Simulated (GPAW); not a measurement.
An input for GPAW 26.7.0 (GaBi (honeycomb monolayer)):

```python
import json
import numpy as np
from gpaw.mpi import world
from gpaw import GPAW

calc = GPAW('gs.gpw').fixed_density(kpts={'size': (9, 9, 1), 'gamma': True},
    nbands=70,
    convergence={'bands': 60},
    txt='nscf.txt')
calc.write('full.gpw', mode='all')
res = {}
kpts = calc.get_ibz_k_points()
res['kpts'] = kpts
res['eigenvalues'] = [calc.get_eigenvalues(kpt=k) for k in range(len(kpts))]
res['n_electrons'] = calc.get_number_of_electrons()

if world.rank == 0:
    with open('result.json', 'w') as f:
        json.dump(res, f, default=lambda x: x.tolist())
```

```sh
mpirun -n 4 gpaw python run.py
```

The stored states that it reads are on a 9×9×1 mesh. The cell holds 2 atoms: 1 Ga and 1 Bi. Cell: a = 4.394 Å, b = 4.394 Å, c = 11.400 Å, α = 90.0°, β = 90.0°, γ = 120.0°. Vacuum lies along c.

How long will it take on 4 MPI ranks of Arm Neoverse V1, shared host, and how much memory?

It took 20 s; on shared hardware allow 10 s to 41 s. Peak host memory was 0.88 GiB.

[Paths, hosts, dates, memory and timing lines, banners, echoed tables and standing remarks are left out of the program output.]

[Logs are printed without paths, hosts, clocks, repeated set-up lines and the standing remarks that a program may print on its own settings, such as how far it seeks lower states.]

[Runs of the session that timed out or met a known fault of the program may be left out.]

[Hosts, paths, dates, database ids (printed as entryN), source tags and the programs' standing remarks are cut or masked in the printed files.]
